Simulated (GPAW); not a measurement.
# Ta chain with one S atom in line: current against bias, fitted and tested on a withheld row

System: Ta chain with one S atom in line, 14 Ta and 1 S in the cell. Cell as run: a = 9.000, b = 9.000, c = 35.406 Å, angles 90.0, 90.0, 90.0°, 15 atoms. From the study “The basis that the transmission of a Ta chain with one S atom in line needs”.

Method: GPAW LCAO, PAW setups; Landauer transmission from Green's functions with principal layers (ASE), zero bias; GPAW LCAO, PAW setups; Landauer transmission from Green's functions with principal layers (ASE), zero bias (GPAW 26.7.0). Settings shared by all rows: DZP basis, PBE, grid spacing 0.2 Å, smearing width 0.1 eV, energies (-2, 2, 0.05) eV, broadening 0.0001 eV, 1×1×2 SCF mesh, 10 k-points along the leads, period 12 Å, temperature 500 K. The geometry was built from estimated bond lengths and not relaxed, so the numbers describe this model structure. The run had no spin polarisation, so a magnetic state, which chains and small molecules with open shells often have, wasn't tested. Spin-orbit coupling is left out, which matters for the heavy atoms here. The currents use the zero-bias T(E) throughout, which holds only while the bias is small against the distance to the nearest feature.

Current through one cell, from the zero-bias transmission. not self-consistent under bias; the bias window is split evenly.

The table, with one value held back:

```tsv
bias (V)	current (μA)
0.1	17.3
0.2	34.4
0.5	84.7
1	163.6
1.5	?
2	306.8
```

Fit the rows given and predict the current at bias = 1.5 V.

**Law.** With a transmission fixed at zero bias and a window split evenly, the current is odd in the bias: the first term is the conductance and the next ones follow the change of the transmission across the window. In symbols, I = c1 V + c3 V³ + c5 V⁵, with current in μA.

**Fit.** Least squares on 5 rows gives c1 = 171.879, c3 = -9.5152 and c5 = 1.2239.

```tsv
bias (V)	computed	fit	computed − fit
0.1	17.3	17.18	0.12
0.2	34.4	34.30	0.10
0.5	84.7	84.79	-0.09
1	163.6	163.59	0.01
2	306.8	306.80	0.00
```

In this fit the linear term is a conductance of 2.22 G₀ (G₀ = 77.48 μS).

**Prediction.** At bias = 1.5 V the law predicts 235.00 μA. The computed value is 237.2 μA, 2.20 above the prediction (0.9 % of it). The row lies between fitted rows, so this is an interpolation. The miss is 27 times the rms residual of the fit, 0.08.

Run time: 2.5 min on 1 thread of Arm Neoverse V2, shared host (GPAW, transmission, PBE, LCAO, Ta14S, 15 atoms, k-mesh 1×1×2, basis dzp, transverse mesh 1×1).

[Logs are printed without paths, hosts, clocks, repeated set-up lines and the standing remarks that a program may print on its own settings, such as how far it seeks lower states.]

[Hosts, paths, dates, database ids (printed as entryN), source tags and the programs' standing remarks are cut or masked in the printed files.]
